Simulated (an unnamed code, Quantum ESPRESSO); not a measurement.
# Ba2SeO (invented, CuAu-ordered zincblende type): band edges in two programs, part 4 of 5

Wanted: the same band-edge quantities of Ba2SeO (invented, CuAu-ordered zincblende type) from two programs at one cell.

Quantum ESPRESSO 7.5 and the unnamed code; DFT PBE, scalar-relativistic, plane waves, GBRV ultrasoft pseudopotentials (the session's first sound run).

So far. Step 4 (Effective masses, Quantum ESPRESSO): The refined gap is 1.832 eV, within a few meV of the value on the ground-state mesh. Spin–orbit coupling is left out, and with these heavy atoms it can move the edges and change the masses. Step 6 (Deformation potentials, Quantum ESPRESSO): One per cent more volume, by uniform scaling, moves the gap of 1.83 eV by -12 meV.

## Step 7: Zone-centre phonons and dielectric response, Quantum ESPRESSO

Polar scattering is set by the two dielectric constants and the longitudinal optical modes, which linear response at the zone centre gives.

This step: DFT PBE, scalar-relativistic, plane waves, GBRV ultrasoft pseudopotentials (Quantum ESPRESSO 7.5).

Input file ph.in:

```
phonons
&INPUTPH
  prefix = 'x'
  outdir = './tmp'
  fildyn = 'g.dyn'
  tr2_ph = 1.0d-16
  epsil  = .true.
/
0.000000000 0.000000000 0.000000000
```

Input file scf.in:

```
&CONTROL
  calculation = 'scf'
  prefix      = 'x'
  outdir      = './tmp'
  pseudo_dir  = './pseudo'
  tprnfor     = .true.
  tstress     = .true.
/
&SYSTEM
  ibrav       = 0
  nat         = 4
  ntyp        = 3
  ecutwfc     = 45.0
  ecutrho     = 270.0
  occupations = 'fixed'
  nbnd        = 18
/
&ELECTRONS
  conv_thr         = 1.0d-12
  mixing_beta      = 0.7
  electron_maxstep = 100
/
ATOMIC_SPECIES
 O      15.9990  O.upf
 Se     78.9710  Se.upf
 Ba    137.3270  Ba.upf
CELL_PARAMETERS angstrom
     4.685353978    0.000000000    0.000000000
     0.000000000    4.685353978    0.000000000
     0.000000000    0.000000000    6.542255405
ATOMIC_POSITIONS crystal
 O      0.000000000   0.000000000   0.000000000
 Se     0.500000000   0.500000000   0.500000000
 Ba     0.000000000   0.500000000   0.188431435
 Ba     0.500000000   0.000000000   0.811568565
K_POINTS automatic
 6 6 4 0 0 0
```

Started as:

```bash
> OMP_NUM_THREADS=1 mpirun -n 4 ph.x -nk 4 -in ph.in > ph.out
```

Log:

```text
[banner, memory and clock lines left out]
Program PHONON v.7.5

     ./tmp/x.save/

     IMPORTANT: XC functional enforced from input :
     Exchange-correlation= PBE
                           (   1   4   3   4   0   0   0)
     Any further DFT definition will be discarded
     Please, verify this is what you really want

     G-vector sticks info

     negative rho (up, down):  1.703E-01 0.000E+00
     Reading collected, re-writing distributed wavefunctions in ./tmp/

     Number and degeneracy of irreps per q-point
       N         xq(1)         xq(2)         xq(3)   N irreps
       1   0.000000000   0.000000000   0.000000000       8
        1   1   1   1   2   2   2   2

     Calculation of q =    0.0000000   0.0000000   0.0000000

     phonons

     bravais-lattice index     =            0
     lattice parameter (alat)  =       8.8540  a.u.
     unit-cell volume          =     969.1900 (a.u.)^3
     number of atoms/cell      =            4
     number of atomic types    =            3
     kinetic-energy cut-off    =      45.0000  Ry
     charge density cut-off    =     270.0000  Ry
     convergence threshold     =      1.0E-16
     beta                      =       0.7000
     number of iterations used =            4
     Exchange-correlation= PBE
                           (   1   4   3   4   0   0   0)

     celldm(1)=    8.85404  celldm(2)=    0.00000  celldm(3)=    0.00000
     celldm(4)=    0.00000  celldm(5)=    0.00000  celldm(6)=    0.00000

     crystal axes: (cart. coord. in units of alat)
               a(1) = (  1.0000  0.0000  0.0000 )
               a(2) = (  0.0000  1.0000  0.0000 )
               a(3) = (  0.0000  0.0000  1.3963 )

     reciprocal axes: (cart. coord. in units 2 pi/alat)
               b(1) = (  1.0000  0.0000  0.0000 )
               b(2) = (  0.0000  1.0000  0.0000 )
               b(3) = (  0.0000  0.0000  0.7162 )

     Atoms inside the unit cell:

     Cartesian axes

     site n.  atom      mass           positions (alat units)
        1  O      15.9990   tau(    1) = (    0.00000    0.00000    0.00000  )
        2  Se     78.9710   tau(    2) = (    0.50000    0.50000    0.69816  )
        3  Ba    137.3270   tau(    3) = (    0.00000    0.50000    0.26311  )
        4  Ba    137.3270   tau(    4) = (    0.50000    0.00000    1.13321  )

     Computing dynamical matrix for
                    q = (   0.0000000   0.0000000   0.0000000 )

      9 Sym.Ops. (with q -> -q+G )

     G cutoff =  536.1503  (  72509 G-vectors)     FFT grid: ( 48, 48, 72)
     G cutoff =  357.4336  (  39545 G-vectors)  smooth grid: ( 40, 40, 54)
     number of k points=    30
                       cart. coord. in units 2pi/alat
        k(    1) = (   0.0000000   0.0000000   0.0000000), wk =   0.0138889
        k(    2) = (   0.0000000   0.0000000   0.1790420), wk =   0.0277778
        k(    3) = (   0.0000000   0.0000000  -0.3580840), wk =   0.0138889
        k(    4) = (   0.0000000   0.1666667   0.0000000), wk =   0.0555556
        k(    5) = (   0.0000000   0.1666667   0.1790420), wk =   0.1111111
        k(    6) = (   0.0000000   0.1666667  -0.3580840), wk =   0.0555556
        k(    7) = (   0.0000000   0.3333333   0.0000000), wk =   0.0555556
        k(    8) = (   0.0000000   0.3333333   0.1790420), wk =   0.1111111
        k(    9) = (   0.0000000   0.3333333  -0.3580840), wk =   0.0555556
        k(   10) = (   0.0000000  -0.5000000   0.0000000), wk =   0.0277778
        k(   11) = (   0.0000000  -0.5000000   0.1790420), wk =   0.0555556
        k(   12) = (   0.0000000  -0.5000000  -0.3580840), wk =   0.0277778
        k(   13) = (   0.1666667   0.1666667   0.0000000), wk =   0.0555556
        k(   14) = (   0.1666667   0.1666667   0.1790420), wk =   0.1111111
        k(   15) = (   0.1666667   0.1666667  -0.3580840), wk =   0.0555556
        k(   16) = (   0.1666667   0.3333333   0.0000000), wk =   0.1111111
[...]
k(   23) = (   0.3333333   0.3333333   0.1790420), wk =   0.1111111
        k(   24) = (   0.3333333   0.3333333  -0.3580840), wk =   0.0555556
        k(   25) = (   0.3333333  -0.5000000   0.0000000), wk =   0.0555556
        k(   26) = (   0.3333333  -0.5000000   0.1790420), wk =   0.1111111
        k(   27) = (   0.3333333  -0.5000000  -0.3580840), wk =   0.0555556
        k(   28) = (  -0.5000000  -0.5000000   0.0000000), wk =   0.0138889
        k(   29) = (  -0.5000000  -0.5000000   0.1790420), wk =   0.0277778
        k(   30) = (  -0.5000000  -0.5000000  -0.3580840), wk =   0.0138889

     PseudoPot. # 1 for O  read from file:
     ./pseudo/O.upf
     Pseudo is Ultrasoft + core correction, Zval =  6.0
     Using radial grid of  737 points,  5 beta functions with:
                l(1) =   0
                l(2) =   0
                l(3) =   1
                l(4) =   1
                l(5) =   2
     Q(r) pseudized with  8 coefficients,  rinner =    0.900   0.900   0.900
                                                       0.900   0.900

     PseudoPot. # 2 for Se read from file:
     ./pseudo/Se.upf
     Pseudo is Ultrasoft + core correction, Zval =  6.0
     Using radial grid of  877 points,  6 beta functions with:
                l(1) =   0
                l(2) =   0
                l(3) =   1
                l(4) =   1
                l(5) =   2
                l(6) =   2
     Q(r) pseudized with  8 coefficients,  rinner =    1.300   1.300   1.300
                                                       1.300   1.300

     PseudoPot. # 3 for Ba read from file:
     ./pseudo/Ba.upf
     Pseudo is Ultrasoft + core correction, Zval = 10.0
     Using radial grid of  907 points,  7 beta functions with:
                l(1) =   0
                l(2) =   0
                l(3) =   1
                l(4) =   1
                l(5) =   2
                l(6) =   2
                l(7) =   3
     Q(r) pseudized with  6 coefficients,  rinner =    1.700   1.700   1.700
                                                       1.700   1.700   1.700
                                                       1.700

     Mode symmetry, D_2d (-42m) point group:

     Electric field:
     Dielectric constant
     Born effective charges as d Force / d E

     Atomic displacements:
     There are    8 irreducible representations

     Representation     1      1 modes -  To be done

     Representation     2      1 modes -  To be done

     Representation     3      1 modes -  To be done

     Representation     4      1 modes -  To be done

     Representation     5      2 modes -  To be done

     Representation     6      2 modes -  To be done

     Representation     7      2 modes -  To be done

     Representation     8      2 modes -  To be done

[...]
Ex  (        1.94719        0.00000        0.00000 )
      Ey  (        0.00000        2.58831        0.00000 )
      Ez  (        0.00000        0.00000        2.40116 )
           atom    4  Ba    Mean Z*:        2.31222
      Ex  (        2.58831        0.00000        0.00000 )
      Ey  (        0.00000        1.94719        0.00000 )
      Ez  (        0.00000        0.00000        2.40116 )

          Effective charges Sum: Mean:       -0.00480
             -0.00527       -0.00000        0.00000
              0.00000       -0.00527        0.00000
              0.00000        0.00000       -0.00386

          Effective charges (d Force / dE) in cartesian axis with asr applied:
           atom    1  O     Mean Z*:       -2.46304
      E*x (       -2.56732       -0.00000        0.00000 )
      E*y (        0.00000       -2.56732        0.00000 )
      E*z (        0.00000        0.00000       -2.25449 )
           atom    2  Se    Mean Z*:       -2.16379
      E*x (       -1.97082        0.00000        0.00000 )
      E*y (       -0.00000       -1.97082        0.00000 )
      E*z (        0.00000        0.00000       -2.54975 )
           atom    3  Ba    Mean Z*:        2.31342
      E*x (        1.94851       -0.00000        0.00000 )
      E*y (        0.00000        2.58962        0.00000 )
      E*z (        0.00000        0.00000        2.40212 )
           atom    4  Ba    Mean Z*:        2.31342
      E*x (        2.58962       -0.00000        0.00000 )
      E*y (        0.00000        1.94851        0.00000 )
      E*z (        0.00000        0.00000        2.40212 )

     Representation #   1 mode #   1

     Self-consistent Calculation

      thresh= 1.000E-02 alpha_mix =  0.700 |ddv_scf|^2 =  4.714E-06

      thresh= 2.171E-04 alpha_mix =  0.700 |ddv_scf|^2 =  6.791E-06

      thresh= 2.606E-04 alpha_mix =  0.700 |ddv_scf|^2 =  6.050E-07

      thresh= 7.778E-05 alpha_mix =  0.700 |ddv_scf|^2 =  1.392E-08

      thresh= 1.180E-05 alpha_mix =  0.700 |ddv_scf|^2 =  3.277E-10

      thresh= 1.810E-06 alpha_mix =  0.700 |ddv_scf|^2 =  2.414E-11

[...]
End of self-consistent calculation

     Convergence has been achieved

     Representation #   2 mode #   2

     Self-consistent Calculation

[...]
End of self-consistent calculation

     Convergence has been achieved

     Representation #   3 mode #   3

     Self-consistent Calculation

[...]
End of self-consistent calculation

     Convergence has been achieved

     Representation #   4 mode #   4

     Self-consistent Calculation

[...]
End of self-consistent calculation

     Convergence has been achieved

     Representation #   5 modes #   5   6

     Self-consistent Calculation

[...]
End of self-consistent calculation

     Convergence has been achieved

     Representation #   6 modes #   7   8

     Self-consistent Calculation

[...]
End of self-consistent calculation

     Convergence has been achieved

     Representation #   7 modes #   9  10

     Self-consistent Calculation

[...]
End of self-consistent calculation

     Convergence has been achieved

     Representation #   8 modes #  11  12

     Self-consistent Calculation

      thresh= 1.000E-02 alpha_mix =  0.700 |ddv_scf|^2 =  2.852E-07

      thresh= 5.340E-05 alpha_mix =  0.700 |ddv_scf|^2 =  3.942E-08

      thresh= 1.985E-05 alpha_mix =  0.700 |ddv_scf|^2 =  6.214E-10

      thresh= 2.493E-06 alpha_mix =  0.700 |ddv_scf|^2 =  1.162E-11

      thresh= 3.408E-07 alpha_mix =  0.700 |ddv_scf|^2 =  5.849E-13

      thresh= 7.648E-08 alpha_mix =  0.700 |ddv_scf|^2 =  5.692E-15

      thresh= 7.544E-09 alpha_mix =  0.700 |ddv_scf|^2 =  4.558E-16

      thresh= 2.135E-09 alpha_mix =  0.700 |ddv_scf|^2 =  4.636E-17

     End of self-consistent calculation

     Convergence has been achieved

     Number of q in the star =    1
     List of q in the star:
          1   0.000000000   0.000000000   0.000000000

          Dielectric constant in cartesian axis

          (       4.149521599      -0.000000000       0.000000000 )
          (       0.000000000       4.149521599       0.000000000 )
          (       0.000000000       0.000000000       4.454028102 )

          Effective charges (d Force / dE) in cartesian axis without acoustic sum rule applied (asr)

           atom    1  O     Mean Z*:       -2.46424
      Ex  (       -2.56863       -0.00000        0.00000 )
      Ey  (       -0.00000       -2.56863        0.00000 )
      Ez  (        0.00000        0.00000       -2.25545 )
           atom    2  Se    Mean Z*:       -2.16499
      Ex  (       -1.97213        0.00000        0.00000 )
      Ey  (       -0.00000       -1.97213        0.00000 )
      Ez  (        0.00000        0.00000       -2.55072 )
           atom    3  Ba    Mean Z*:        2.31222
      Ex  (        1.94719        0.00000        0.00000 )
      Ey  (        0.00000        2.58831        0.00000 )
      Ez  (        0.00000        0.00000        2.40116 )
           atom    4  Ba    Mean Z*:        2.31222
      Ex  (        2.58831        0.00000        0.00000 )
      Ey  (        0.00000        1.94719        0.00000 )
      Ez  (        0.00000        0.00000        2.40116 )

          Effective charges Sum: Mean:       -0.00480
             -0.00527       -0.00000        0.00000
              0.00000       -0.00527        0.00000
              0.00000        0.00000       -0.00386

          Effective charges (d Force / dE) in cartesian axis with asr applied:
           atom    1  O     Mean Z*:       -2.46304
      E*x (       -2.56732       -0.00000        0.00000 )
      E*y (        0.00000       -2.56732        0.00000 )
      E*z (        0.00000        0.00000       -2.25449 )
           atom    2  Se    Mean Z*:       -2.16379
      E*x (       -1.97082        0.00000        0.00000 )
      E*y (       -0.00000       -1.97082        0.00000 )
      E*z (        0.00000        0.00000       -2.54975 )
           atom    3  Ba    Mean Z*:        2.31342
      E*x (        1.94851       -0.00000        0.00000 )
      E*y (        0.00000        2.58962        0.00000 )
      E*z (        0.00000        0.00000        2.40212 )
           atom    4  Ba    Mean Z*:        2.31342
      E*x (        2.58962       -0.00000        0.00000 )
      E*y (        0.00000        1.94851        0.00000 )
      E*z (        0.00000        0.00000        2.40212 )

     Diagonalizing the dynamical matrix

     q = (    0.000000000   0.000000000   0.000000000 )

 **************************************************************************
     freq (    1) =       0.071282 [THz] =       2.377720 [cm-1]
     freq (    2) =       0.071282 [THz] =       2.377720 [cm-1]
     freq (    3) =       0.086868 [THz] =       2.897592 [cm-1]
     freq (    4) =       1.873495 [THz] =      62.493053 [cm-1]
     freq (    5) =       1.873495 [THz] =      62.493053 [cm-1]
     freq (    6) =       3.541914 [THz] =     118.145518 [cm-1]
     freq (    7) =       4.016126 [THz] =     133.963556 [cm-1]
     freq (    8) =       4.016126 [THz] =     133.963556 [cm-1]
     freq (    9) =       4.375468 [THz] =     145.949896 [cm-1]
     freq (   10) =       5.760071 [THz] =     192.135287 [cm-1]
     freq (   11) =       5.760071 [THz] =     192.135287 [cm-1]
     freq (   12) =       8.465748 [THz] =     282.386966 [cm-1]
 **************************************************************************

     Mode symmetry, D_2d (-42m) point group:

     freq (   1-   2) =          2.4  [cm-1]   --> E    X_5  W_3   I+R
     freq (   3-   3) =          2.9  [cm-1]   --> B_2  X_3  W_2   I+R
     freq (   4-   5) =         62.5  [cm-1]   --> E    X_5  W_3   I+R
     freq (   6-   6) =        118.1  [cm-1]   --> A_1  X_1  W_1   R
     freq (   7-   8) =        134.0  [cm-1]   --> E    X_5  W_3   I+R
     freq (   9-   9) =        145.9  [cm-1]   --> B_2  X_3  W_2   I+R
     freq (  10-  11) =        192.1  [cm-1]   --> E    X_5  W_3   I+R
     freq (  12-  12) =        282.4  [cm-1]   --> B_2  X_3  W_2   I+R
```

Hardware: 4 MPI ranks of Arm Neoverse V1, shared host.

ε∞:

```
4.15 0.00 0.00
0.00 4.15 0.00
0.00 0.00 4.45
```

Born charge (rows field, columns displacement), before the sum rule (e), principal values of the symmetric part by kind of site:

| atom | atoms with these values | low | middle | high | mean |
| --- | --- | --- | --- | --- | --- |
| O1 | 1 | -2.57 | -2.57 | -2.26 | -2.46 |
| Se2 | 1 | -2.55 | -1.97 | -1.97 | -2.16 |
| Ba3 | 2 | 1.95 | 2.40 | 2.59 | 2.31 |

In full for Ba3:

```
1.95 0.00 0.00
0.00 2.59 0.00
0.00 0.00 2.40
```

Normalised displacements of the dynamical-matrix file; no sum rule. Modes at Γ, with each element's share of the kinetic energy:

| mode | frequency (cm⁻¹) | symmetry | O % | Se % | Ba % |
| --- | --- | --- | --- | --- | --- |
| 1 | 2.4 | E X_5 W_3 I+R | 4 | 22 | 74 |
| 2 | 2.4 | E X_5 W_3 I+R | 4 | 22 | 74 |
| 3 | 2.9 | B_2 X_3 W_2 I+R | 4 | 21 | 74 |
| 4 | 62.5 | E X_5 W_3 I+R | 3 | 27 | 71 |
| 5 | 62.5 | E X_5 W_3 I+R | 3 | 27 | 71 |
| 6 | 118.1 | A_1 X_1 W_1 R | 0 | 0 | 100 |
| 7 | 134.0 | E X_5 W_3 I+R | 3 | 50 | 47 |
| 8 | 134.0 | E X_5 W_3 I+R | 3 | 50 | 47 |
| 9 | 145.9 | B_2 X_3 W_2 I+R | 0 | 76 | 23 |
| 10 | 192.1 | E X_5 W_3 I+R | 90 | 1 | 9 |
| 11 | 192.1 | E X_5 W_3 I+R | 90 | 1 | 9 |
| 12 | 282.4 | B_2 X_3 W_2 I+R | 95 | 2 | 2 |

Displacements in mode 5 (62.5 cm⁻¹), the largest set to 1:
```
O1  -0.63 -0.26  0.00
Se2  0.93  0.39  0.00
Ba3  0.54 -0.42  0.00
Ba4 -1.00  0.22  0.00
```

Displacements in mode 8 (134.0 cm⁻¹), the largest set to 1:
```
O1  -0.55  0.01  0.00
Se2  1.00 -0.01  0.00
Ba3 -0.71  0.00  0.00
Ba4  0.19  0.01  0.00
```

The principal values of the ε∞ are 4.15, 4.15 and 4.45. Mean Born charge (rows field, columns displacement), before the sum rule: O1 -2.46, Se2 -2.16, Ba3 2.31 e.

(Part 4 of 5 ends here.)

[Launcher and loader lines and one remark on files are left out of these logs.]

[Logs are printed without paths, hosts, clocks, repeated set-up lines and the standing remarks that a program may print on its own settings, such as how far it seeks lower states.]

[Hosts, paths, dates, database ids (printed as entryN), source tags and the programs' standing remarks are cut or masked in the printed files.]
